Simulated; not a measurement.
# Decaying states in the gap of Cd3PI2Cl

Aim: relax a made-up compound, Cd3PI2Cl, and see how good a tunnel barrier it would be. It is built by putting Cl for part of the I in the Cd3PI3 structure of space group Pm, with the volume rescaled by atomic radii. The parent structure comes from the Materials Project.

Method: PBEsol DFT, plane waves, PAW files, in the first sound run; inputs show where later runs differ.

Most raw output is cut from this account.

The structure was built from a prototype and need not be the compound's stable phase.

**1. The structure**

Symmetry: Pm, No. 6, monoclinic system. Conventional cell: a = 7.211 Å, b = 4.364 Å, c = 7.637 Å, α = 90.00°, β = 90.51°, γ = 90.00°. Nearest to Cd lie 2 P at 2.44 Å and 1 I at 2.95 Å and 1 Cl at 2.97 Å. Nearest to Cd lie 1 P at 2.43 Å and 1 I at 2.77 Å and 2 Cl at 2.88 Å. Nearest to Cd lie 1 P at 2.44 Å and 3 I at 2.76 to 2.89 Å. Nearest to P lie 4 Cd at 2.43 to 2.44 Å. Nearest to I lie 3 Cd at 2.89 to 2.95 Å. Nearest to I lie 2 Cd at 2.76 to 2.77 Å. It derives from Cd3PI3. Cl for part of the I in the Cd3PI3 structure of space group Pm. Farther neighbours and most contacts between anions are not listed.

**2. Cell and atoms at rest**

The substituted atoms don't fit the parent's cell, so cell and atoms relax together. A small smearing keeps the run stable in case the gap closes on the way.

input.yaml

```yaml
crystal:
  lattice:
    - [7.2108803961, 0.0, 0.0]
    - [0.0, 4.3644175819, 0.0]
    - [-0.0674724042, 0.0, 7.6371759719]
  atoms:
    - { symbol: Cd, position: [0.46971279, 0.0, 0.29189854] }
    - { symbol: Cd, position: [0.49397173, 0.5, 0.88147957] }
    - { symbol: Cd, position: [0.03910471, 0.5, 0.14969786] }
    - { symbol: P, position: [0.37586497, 0.5, 0.17823211] }
    - { symbol: I, position: [0.87538871, 0.0, 0.34198192] }
    - { symbol: I, position: [0.87257352, 0.5, 0.82257395] }
    - { symbol: Cl, position: [0.36538657, 0.0, 0.66747104] }
kpoints:
  mp_grid: { grid: [4, 6, 4] }
scf:
  occupations: { method: gaussian, width: 0.03 }
hamiltonian:
  xc: pbesol
output:
  forces: true
  stress: true
relax:
  f_tol: 0.02
  max_steps: 60
  cell: {}
```

Started as:

```console
dft run input.yaml --threads 2 --pin off --max-ram 4096MiB --backend cpu --events-out ev --progress --plain --runs-dir out
```

It took 4.2 min on 2 threads of Arm Neoverse V2, shared host; peak memory 0.77 GiB; 8.3 min of CPU time.

The steps of the relaxation:

| step | energy less that of the first step (eV) | largest force component (eV/Å) | pressure (GPa) | volume (Å³) |
| --- | --- | --- | --- | --- |
| 1 | 0.0000 | 0.7367 | -0.52 | 240.35 |
| 2 | -0.2130 | 0.2360 | -0.49 | 233.75 |
| 3 | -0.2532 | 0.1106 | 0.13 | 229.31 |
| 4 | -0.2591 | 0.0585 | 0.05 | 230.87 |
| 5 | -0.2618 | 0.0473 | 0.01 | 231.56 |
| 6 | -0.2638 | 0.0502 | 0.05 | 231.18 |
| 7 | -0.2653 | 0.0282 | 0.00 | 231.39 |
| 8 | -0.2655 | 0.0141 | -0.02 | 231.48 |
| 9 | -0.2657 | 0.0078 | 0.00 | 231.54 |
| 10 | -0.2659 | 0.0064 | 0.00 | 231.40 |
| 11 | -0.2661 | 0.0077 | 0.01 | 231.29 |
| 12 | -0.2661 | 0.0090 | 0.01 | 231.16 |
| 13* | -0.2649 | 0.0090 | 0.01 | 231.16 |

Relaxation steps marked * repeat the geometry before them on a plane-wave basis chosen anew for their cell, so energy and pressure can jump there.

Forces are held to the 2 operations that the run works with; a distortion that breaks them can't arise in this run.

| cell as run | before | after | change |
| --- | --- | --- | --- |
| a (Å) | 7.211 | 7.328 | +1.6 % |
| b (Å) | 4.364 | 4.366 | +0.0 % |
| c (Å) | 7.637 | 7.225 | -5.4 % |
| β (°) | 90.51 | 89.21 | -1.4 % |
| volume (Å³/atom) | 34.34 | 33.02 | -3.8 % |

The atoms that moved most (Å, as changes of fractional coordinates times the final cell):

| atom | dx | dy | dz | length |
| --- | --- | --- | --- | --- |
| Cl7 | 0.341 | 0.000 | 0.159 | 0.376 |
| Cd1 | -0.156 | 0.000 | 0.214 | 0.265 |
| I6 | 0.027 | 0.000 | -0.263 | 0.265 |
| I5 | -0.148 | 0.000 | -0.086 | 0.171 |
| P4 | -0.102 | 0.000 | 0.081 | 0.130 |
| Cd3 | -0.063 | 0.000 | -0.103 | 0.120 |
| Cd2 | 0.101 | 0.000 | -0.001 | 0.101 |

This step gave:

```
free energy  : -41220.9572 eV
Fermi energy : 6.160 eV
pressure     : 0.006271 GPa
```

The largest force component on a free atom ends at 0.0090 eV/Å.

**3. The bulk crystal and its band edges**

The energy window and the wavevectors of the next steps follow from the band edges, so these are searched first, off the mesh as well.

input.yaml

```yaml
crystal:
  lattice:
    - [7.3280257166, 0.0, 0.0823269269]
    - [0.0, 4.3663840755, 0.0]
    - [0.0186254254, 0.0, 7.2246343939]
  atoms:
    - { symbol: Cd, position: [0.4483057379, 0.0, 0.3217150833] }
    - { symbol: Cd, position: [0.5078143963, 0.5, 0.8811442784] }
    - { symbol: Cd, position: [0.0305952788, 0.5, 0.1355991734] }
    - { symbol: P, position: [0.3619117796, 0.5, 0.189553616] }
    - { symbol: I, position: [0.8552432879, 0.0, 0.3303181481] }
    - { symbol: I, position: [0.8762959936, 0.5, 0.7861061546] }
    - { symbol: Cl, position: [0.4118365259, 0.0, 0.6888985364] }
kpoints:
  mp_grid: { grid: [4, 6, 4] }
  band_path: { path: [VBM, CBM], npoints: 30 }
scf:
  occupations: { method: fixed }
hamiltonian:
  xc: pbesol
output:
  eigenvalues: true
  write_potential: true
  write_density: true
  volumetric_format: npy
  elf: true
```

Elapsed: 1.8 min, on 2 threads; peak memory 1 GiB.

Numbers from this step:

```
Fermi energy        : 5.586 eV
gap on the k-mesh   : 1.148 eV
gap on path         : 1.148 eV, by band count; negative where bands overlap
direct gap on path  : 1.148 eV
edge places on path : 0, 0 1/A along the path
```

Levels at VBM (eV): -7.97, -7.93, -7.89, -7.87, -7.84, -7.77, -7.72, -7.70, -7.61, -7.60, -7.56, -6.86, -4.60, -4.40, -3.38, -2.99, -2.94, -1.97, -1.76, -1.03, -0.62, -0.61, -0.41, 0.00, 1.15, 2.29, 3.04, 3.92, 4.93, 5.41, 5.76, 6.07, 6.12, 7.03, 7.42.

ELF in the ac plane at fractional y = 0.500, with atoms of Cd and P and I within 0.2 Å of it. It is the smooth field of the valence electrons, not physical close to the nuclei.

Values, 10 rows by 16 columns, each cell a mean:
```
0.38 0.22 0.12 0.11 0.20 0.25 0.29 0.53 0.65 0.46 0.21 0.33 0.59 0.62 0.61 0.54
0.65 0.50 0.14 0.02 0.06 0.15 0.31 0.57 0.70 0.48 0.23 0.53 0.58 0.35 0.33 0.50
0.70 0.62 0.19 0.01 0.02 0.06 0.12 0.20 0.24 0.19 0.26 0.62 0.60 0.39 0.37 0.54
0.70 0.44 0.09 0.00 0.00 0.01 0.02 0.04 0.05 0.06 0.15 0.44 0.63 0.68 0.70 0.73
0.15 0.05 0.01 0.00 0.01 0.01 0.01 0.01 0.01 0.01 0.02 0.06 0.15 0.24 0.28 0.25
0.02 0.02 0.03 0.08 0.17 0.25 0.27 0.20 0.10 0.03 0.01 0.01 0.02 0.02 0.03 0.03
0.13 0.15 0.20 0.42 0.62 0.71 0.75 0.68 0.44 0.13 0.02 0.01 0.03 0.05 0.08 0.10
0.43 0.37 0.25 0.64 0.75 0.28 0.30 0.69 0.64 0.27 0.04 0.02 0.04 0.09 0.16 0.30
0.81 0.66 0.31 0.51 0.79 0.36 0.38 0.72 0.64 0.31 0.07 0.02 0.05 0.12 0.24 0.51
0.41 0.37 0.23 0.34 0.62 0.70 0.62 0.44 0.31 0.22 0.14 0.10 0.19 0.28 0.23 0.28
```
Columns run along a (7.3 Å), rows up along c (7.2 Å). Atoms in or near the plane, at fractional coordinates: Cd at (0.51, 0.88), Cd at (0.03, 0.14), P at (0.36, 0.19), I at (0.88, 0.79).

Valence density in the ac plane at fractional y = 0.500, with atoms of Cd and P and I within 0.2 Å of it. It is the smooth field of the valence electrons, not physical close to the nuclei.

Ten steps, logarithmic in the rise over the least value, from '_' (0 e/Å³) to '@' (21 e/Å³), each cell a mean:
```
....________....==**##**--........::::::
....__________::**@@@@%%++::..::------::
::..__________::**@@@@%%++::::--++####==
--..__________..==**##**--::::==##@@@@**
::..____________..----::....::--##%%%%++
::..________________..______..::==**++--
..____________________________..::::::::
________________________________........
________________________________________
________________________________________
________________________________________
______________....______________________
__________....::::..____________________
--::......::::::::::..______________..::
****==::::--::..::::..______________::++
@@@@**--::--::__::::..____________..==##
@@@@##--::::::::--::..____________..==##
%%##++::..::::::::::....__________..--**
==--::........::::----::..________....::
```
Columns run along a (7.3 Å), rows up along c (7.2 Å). Atoms in or near the plane, at fractional coordinates: Cd at (0.51, 0.88), Cd at (0.03, 0.14), P at (0.36, 0.19), I at (0.88, 0.79).

Electrostatic potential energy in the ac plane at fractional y = 0.500, with atoms of Cd and P and I within 0.2 Å of it. With pseudopotentials it is smooth inside the atoms' cores, unlike the true potential.

Ten even steps from '_' (-30 eV) to '@' (11 eV), each cell a mean:
```
%%%%%%@@@@@@@@%%++--::--++%%@@@@%%####%%
%%@@@@@@@@@@@@##--..__..--##%%##++====**
**%%@@@@@@@@@@##--..__..--####++==##**==
++%%@@@@@@@@@@%%++--::--++%%##==##@@@@++
++%%@@@@@@@@@@%%##**++**##%%##==**@@@@==
##@@@@@@@@@@@@@@@@%%%%%%@@@@%%**==++++==
@@@@@@@@@@@@@@@@@@@@@@@@@@@@@@%%**++**##
@@@@@@@@@@@@@@@@@@@@@@@@@@@@@@@@@@%%@@@@
@@@@@@@@@@@@@@@@@@@@@@@@@@@@@@@@@@@@@@@@
@@@@@@@@@@@@@@@@@@@@@@@@@@@@@@@@@@@@@@@@
@@@@@@@@@@@@@@@@@@@@@@@@@@@@@@@@@@@@@@@@
@@@@@@@@@@@@@@@@@@@@@@@@@@@@@@@@@@@@@@@@
%%@@@@@@@@%%####%%@@@@@@@@@@@@@@@@@@@@@@
****##%%%%**::..::**@@@@@@@@@@@@@@@@%%##
::--==####--______--%%@@@@@@@@@@@@%%**==
__..--**##--______--%%@@@@@@@@@@@@%%++::
____::++%%**..____++%%@@@@@@@@@@@@%%==::
::::--##%%%%##++**##%%@@@@@@@@@@@@%%**--
==++**%%@@@@@@%%##**++**%%@@@@@@@@@@%%**
```
Columns run along a (7.3 Å; values clipped at the 3rd and 97th percentile), rows up along c (7.2 Å). Atoms in or near the plane, at fractional coordinates: Cd at (0.51, 0.88), Cd at (0.03, 0.14), P at (0.36, 0.19), I at (0.88, 0.79).

The searched edges give 1.15 eV, as on the mesh.

**4. Complex bands, plane (001), k-mesh 4×6×4**

This step: PBEsol DFT, plane waves, PAW files; complex bands by layer matching along the plane's normal.

The same crystal is laid in a cell whose first two vectors span the (001) plane (indices of the standard conventional cell, whose axes can be ordered otherwise than in the bulk input). At fixed energy and wavevector in the plane the solver finds all kz, real and complex. A few wavevectors are listed, (0, 0) and (0.5, 0) in units of the plane's reciprocal vectors; the slowest state needn't be among them.

Changes to input.yaml since step 3:

```diff
@@ -2,5 +2,5 @@
   lattice:
-    - [7.3280257166, 0.0, 0.0823269269]
-    - [0.0, 4.3663840755, 0.0]
-    - [0.0186254254, 0.0, 7.2246343939]
+    - [7.328488154, 0.0, 0.0]
+    - [0.0, 4.366384076, 0.0]
+    - [0.099784502, 0.0, 7.223969275]
   atoms:
@@ -15,3 +15,2 @@
   mp_grid: { grid: [4, 6, 4] }
-  band_path: { path: [VBM, CBM], npoints: 30 }
 scf:
@@ -22,5 +21,6 @@
   eigenvalues: true
-  write_potential: true
-  write_density: true
-  volumetric_format: npy
-  elf: true
+  transmission:
+    leads: [[0, 0]]
+    kpoints: [[0.0, 0.0], [0.5, 0.0]]
+    e_range: [-1.0, 2.15]
+    de: 0.05
```

Wall time 93 s (2 threads); peak memory 1 GiB.

This step gave:

| Property | Result |
| --- | --- |
| level to which the leads are filled | 0.5741 eV from the Fermi level |
| decay constant at the filling level, zone centre | 0.1362 Å⁻¹ |
| decay constant at the filling level, slowest listed point | 0.1362 Å⁻¹ |

K parallel (0, 0); values up to 1.5 1/Å, a degenerate pair printed once or twice; energies at which all values exceed this have no row. The Im kz of the slowest decaying states by energy, zero at the highest filled level on the SCF mesh:

| energy (eV) | decay 1 (Å⁻¹) | decay 2 (Å⁻¹) | decay 3 (Å⁻¹) | decay 4 (Å⁻¹) |
| --- | --- | --- | --- | --- |
| -1.00 | 0.0450 | 0.214 | 0.402 | 0.463 |
| -0.85 | 0.0821 | 0.109 | 0.352 | 0.454 |
| -0.75 | 0.133 | 0.310 | 0.444 | 0.930 |
| -0.60 | 0.0462 | 0.0819 | 0.165 | 0.189 |
| -0.50 | 0.0827 | 0.175 | 0.193 | 0.402 |
| -0.35 | 0.0674 | 0.185 | 0.193 | 0.267 |
| -0.25 | 0.0973 | 0.204 | 0.287 | 0.297 |
| -0.10 | 0.121 | 0.139 | 0.216 | 0.326 |
| 0.00 | 0.00743 | 0.130 | 0.224 | 0.335 |
| 0.15 | 0.139 | 0.232 | 0.341 | 0.461 |
| 0.25 | 0.141 | 0.237 | 0.378 | 0.490 |
| 0.40 | 0.141 | 0.243 | 0.416 | 0.532 |
| 0.50 | 0.138 | 0.245 | 0.435 | 0.559 |
| 0.65 | 0.130 | 0.247 | 0.457 | 0.604 |
| 0.75 | 0.121 | 0.248 | 0.470 | 0.640 |
| 0.90 | 0.102 | 0.247 | 0.485 | 0.752 |
| 1.00 | 0.0815 | 0.245 | 0.494 | 0.759 |
| 1.15 | 0.241 | 0.504 | 0.772 | 0.808 |
| 1.25 | 0.237 | 0.510 | 0.780 | 0.790 |
| 1.40 | 0.229 | 0.518 | 0.716 | 0.835 |
| 1.50 | 0.222 | 0.522 | 0.685 | 0.840 |
| 1.65 | 0.208 | 0.527 | 0.647 | 0.814 |
| 1.75 | 0.197 | 0.529 | 0.625 | 0.797 |
| 1.90 | 0.175 | 0.532 | 0.592 | 0.772 |
| 2.00 | 0.155 | 0.533 | 0.571 | 0.756 |
| 2.15 | 0.113 | 0.534 | 0.539 | 0.732 |

K parallel (0, 0). Table of Re kz of states that move upwards by energy, zero at the highest filled level on the SCF mesh:

| energy (eV) | channel 1 (Å⁻¹) | channel 2 (Å⁻¹) |
| --- | --- | --- |
| -1.00 | -0.186 | - |
| -0.90 | -0.159 | - |
| -0.80 | -0.329 | -0.129 |
| -0.65 | -0.110 | -0.0633 |
| -0.55 | - | - |
| -0.45 | -0.0758 | 0.223 |
| -0.35 | - | - |
| -0.25 | - | - |
| -0.15 | - | - |
| 0.00 | - | - |
| 0.10 | - | - |
| 0.20 | - | - |
| 0.30 | - | - |
| 0.40 | - | - |
| 0.50 | - | - |
| 0.65 | - | - |
| 0.75 | - | - |
| 0.85 | - | - |
| 0.95 | - | - |
| 1.05 | - | - |
| 1.15 | 0.00995 | - |
| 1.30 | 0.0916 | - |
| 1.40 | 0.122 | - |
| 1.50 | 0.149 | - |
| 1.60 | 0.174 | - |
| 1.70 | 0.199 | - |
| 1.80 | 0.224 | - |
| 1.95 | 0.263 | - |
| 2.05 | 0.292 | - |
| 2.15 | 0.324 | - |

K parallel (0.5, 0); values up to 1.5 1/Å, a degenerate pair printed once or twice; energies at which all values exceed this have no row. Table of Im kz of the slowest decaying states by energy, zero at the highest filled level on the SCF mesh:

| energy (eV) | decay 1 (Å⁻¹) | decay 2 (Å⁻¹) | decay 3 (Å⁻¹) | decay 4 (Å⁻¹) |
| --- | --- | --- | --- | --- |
| -1.000 | 0.198 | 0.422 | 0.423 | 0.538 |
| -0.800 | 0.387 | 0.459 | 0.562 | 1.04 |
| -0.600 | 0.0833 | 0.0852 | 0.132 | 0.330 |
| -0.400 | 0.150 | 0.188 | 0.218 | 0.267 |
| -0.200 | 0.182 | 0.223 | 0.344 | 0.523 |
| 0.000 | 0.203 | 0.246 | 0.271 | 0.394 |
| 0.200 | 0.217 | 0.262 | 0.357 | 0.430 |
| 0.400 | 0.226 | 0.272 | 0.408 | 0.457 |
| 0.600 | 0.230 | 0.278 | 0.443 | 0.478 |
| 0.800 | 0.230 | 0.280 | 0.468 | 0.494 |
| 1.000 | 0.225 | 0.279 | 0.488 | 0.506 |
| 1.200 | 0.216 | 0.274 | 0.503 | 0.515 |
| 1.400 | 0.200 | 0.266 | 0.516 | 0.520 |
| 1.600 | 0.177 | 0.255 | 0.524 | 0.593 |
| 1.800 | 0.142 | 0.238 | 0.528 | 0.561 |
| 2.000 | 0.0776 | 0.215 | 0.529 | 0.531 |

At the listed wavevectors the last open channel is at -0.05 eV and the next at +1.15 eV on the grid. At +0.55 eV, the grid energy nearest the filling level (the middle of the gap on the SCF mesh), the slowest state at the listed wavevectors decays with κ = 0.136 Å⁻¹, its amplitude falling by e over 7.3 Å. Through 1 nm of this crystal that state's transmission falls by exp(−2 × 0.136 Å⁻¹ × 10 Å) = 0.066.

**5. Complex bands, plane (100), k-mesh 6×4×4**

The same for the (100) plane, at (0, 0) and (0.5, 0), to see how the decay depends on direction.

input.yaml, the sections that differ from step 4:

```yaml
crystal:
  lattice:
    - [4.366384076, 0.0, 0.0]
    - [0.0, 7.224658402, 0.0]
    - [0.0, 0.101218563, 7.327789123]
  atoms:
    - { symbol: Cd, position: [0.0, 0.3217150833, 0.4483057379] }
    - { symbol: Cd, position: [0.5, 0.8811442784, 0.5078143963] }
    - { symbol: Cd, position: [0.5, 0.1355991734, 0.0305952788] }
    - { symbol: P, position: [0.5, 0.189553616, 0.3619117796] }
    - { symbol: I, position: [0.0, 0.3303181481, 0.8552432879] }
    - { symbol: I, position: [0.5, 0.7861061546, 0.8762959936] }
    - { symbol: Cl, position: [0.0, 0.6888985364, 0.4118365259] }
kpoints:
  mp_grid: { grid: [6, 4, 4] }
# scf, hamiltonian, output: as in step 4
```

Elapsed: 76 s, on 2 threads; peak memory 1.2 GiB.

Numbers from this step:

```yaml
decay_constant_at_the_filling_level_zone_centre: 0.1406 Å⁻¹
decay_constant_at_the_filling_level_slowest_listed_point: 0.1406 Å⁻¹
```

K parallel (0, 0); values up to 1.5 1/Å, a degenerate pair printed once or twice; energies at which all values exceed this have no row. The Im kz of the slowest decaying states by energy, zero at the highest filled level on the SCF mesh:

| energy (eV) | decay 1 (Å⁻¹) | decay 2 (Å⁻¹) | decay 3 (Å⁻¹) | decay 4 (Å⁻¹) |
| --- | --- | --- | --- | --- |
| -1.00 | 0.0370 | 0.414 | 0.441 | 0.577 |
| -0.85 | 0.438 | 0.459 | 1.11 | 1.17 |
| -0.75 | 0.0563 | 0.417 | 0.443 | 1.10 |
| -0.60 | 0.0367 | 0.218 | 0.328 | 0.451 |
| -0.50 | 0.137 | 0.270 | 0.442 | 0.506 |
| -0.35 | 0.0749 | 0.231 | 0.296 | 0.601 |
| -0.25 | 0.105 | 0.169 | 0.303 | 0.641 |
| -0.10 | 0.128 | 0.313 | 0.686 | 0.744 |
| 0.00 | 0.00496 | 0.137 | 0.317 | 0.709 |
| 0.15 | 0.144 | 0.234 | 0.321 | 0.739 |
| 0.25 | 0.147 | 0.286 | 0.322 | 0.756 |
| 0.40 | 0.146 | 0.323 | 0.339 | 0.778 |
| 0.50 | 0.143 | 0.322 | 0.364 | 0.792 |
| 0.65 | 0.134 | 0.320 | 0.395 | 0.795 |
| 0.75 | 0.125 | 0.317 | 0.411 | 0.780 |
| 0.90 | 0.105 | 0.312 | 0.431 | 0.755 |
| 1.00 | 0.084 | 0.308 | 0.442 | 0.736 |
| 1.15 | 0.300 | 0.456 | 0.705 | 0.870 |
| 1.25 | 0.293 | 0.463 | 0.683 | 0.884 |
| 1.40 | 0.282 | 0.473 | 0.649 | 0.878 |
| 1.50 | 0.272 | 0.478 | 0.625 | 0.867 |
| 1.65 | 0.256 | 0.484 | 0.587 | 0.851 |
| 1.75 | 0.242 | 0.488 | 0.560 | 0.840 |
| 1.90 | 0.216 | 0.491 | 0.517 | 0.823 |
| 2.00 | 0.194 | 0.485 | 0.493 | 0.811 |
| 2.15 | 0.0943 | 0.149 | 0.432 | 0.495 |

K parallel (0, 0). Table of Re kz of states that move upwards by energy, zero at the highest filled level on the SCF mesh:

| energy (eV) | channel 1 (Å⁻¹) | channel 2 (Å⁻¹) |
| --- | --- | --- |
| -1.00 | - | - |
| -0.90 | - | - |
| -0.85 | -0.152 | 0.299 |
| -0.75 | -0.110 | - |
| -0.65 | -0.373 | -0.0568 |
| -0.55 | -0.242 | - |
| -0.50 | -0.165 | - |
| -0.40 | - | - |
| -0.30 | - | - |
| -0.25 | - | - |
| -0.15 | -0.336 | - |
| -0.05 | -0.159 | - |
| 0.00 | - | - |
| 0.10 | - | - |
| 0.20 | - | - |
| 0.30 | - | - |
| 0.35 | - | - |
| 0.45 | - | - |
| 0.55 | - | - |
| 0.60 | - | - |
| 0.70 | - | - |
| 0.80 | - | - |
| 0.85 | - | - |
| 0.95 | - | - |
| 1.05 | - | - |
| 1.15 | 0.0103 | - |
| 1.20 | 0.0535 | - |
| 1.30 | 0.0949 | - |
| 1.40 | 0.127 | - |
| 1.45 | 0.141 | - |
| 1.55 | 0.170 | - |
| 1.65 | 0.198 | - |
| 1.70 | 0.213 | - |
| 1.80 | 0.245 | - |
| 1.90 | 0.282 | - |
| 2.00 | 0.334 | - |
| 2.05 | 0.376 | - |
| 2.15 | - | - |

K parallel (0.5, 0); values up to 1.5 1/Å, a degenerate pair printed once or twice; energies at which all values exceed this have no row. Im kz of the slowest decaying states against energy, zero at the highest filled level on the SCF mesh:

| energy (eV) | decay 1 (Å⁻¹) | decay 2 (Å⁻¹) | decay 3 (Å⁻¹) | decay 4 (Å⁻¹) |
| --- | --- | --- | --- | --- |
| -1.000 | 0.207 | 0.216 | 0.237 | 0.423 |
| -0.800 | 0.182 | 0.245 | 0.315 | 0.447 |
| -0.600 | 0.245 | 0.265 | 0.361 | 0.467 |
| -0.400 | 0.278 | 0.279 | 0.393 | 0.482 |
| -0.200 | 0.290 | 0.300 | 0.417 | 0.494 |
| 0.000 | 0.297 | 0.316 | 0.435 | 0.503 |
| 0.200 | 0.302 | 0.328 | 0.449 | 0.510 |
| 0.400 | 0.304 | 0.337 | 0.459 | 0.515 |
| 0.600 | 0.305 | 0.342 | 0.466 | 0.518 |
| 0.800 | 0.304 | 0.346 | 0.471 | 0.519 |
| 1.000 | 0.300 | 0.347 | 0.474 | 0.518 |
| 1.200 | 0.295 | 0.347 | 0.475 | 0.517 |
| 1.400 | 0.288 | 0.345 | 0.474 | 0.513 |
| 1.600 | 0.279 | 0.341 | 0.472 | 0.509 |
| 1.800 | 0.268 | 0.335 | 0.468 | 0.503 |
| 2.000 | 0.254 | 0.327 | 0.463 | 0.495 |

At the listed wavevectors the last open channel is at -0.05 eV and the next at +1.15 eV on the grid. At +0.55 eV, the grid energy nearest the filling level (the middle of the gap on the SCF mesh), the slowest state at the listed wavevectors decays with κ = 0.141 Å⁻¹, its amplitude falling by e over 7.1 Å; the first such run, plane (001), gave 0.136 Å⁻¹.

(Part 1 of 2 ends here.)

[Logs are printed without paths, hosts, clocks, repeated set-up lines and the standing remarks that a program may print on its own settings, such as how far it seeks lower states.]

[Hosts, paths, dates, database ids (printed as entryN), source tags and the programs' standing remarks are cut or masked in the printed files.]
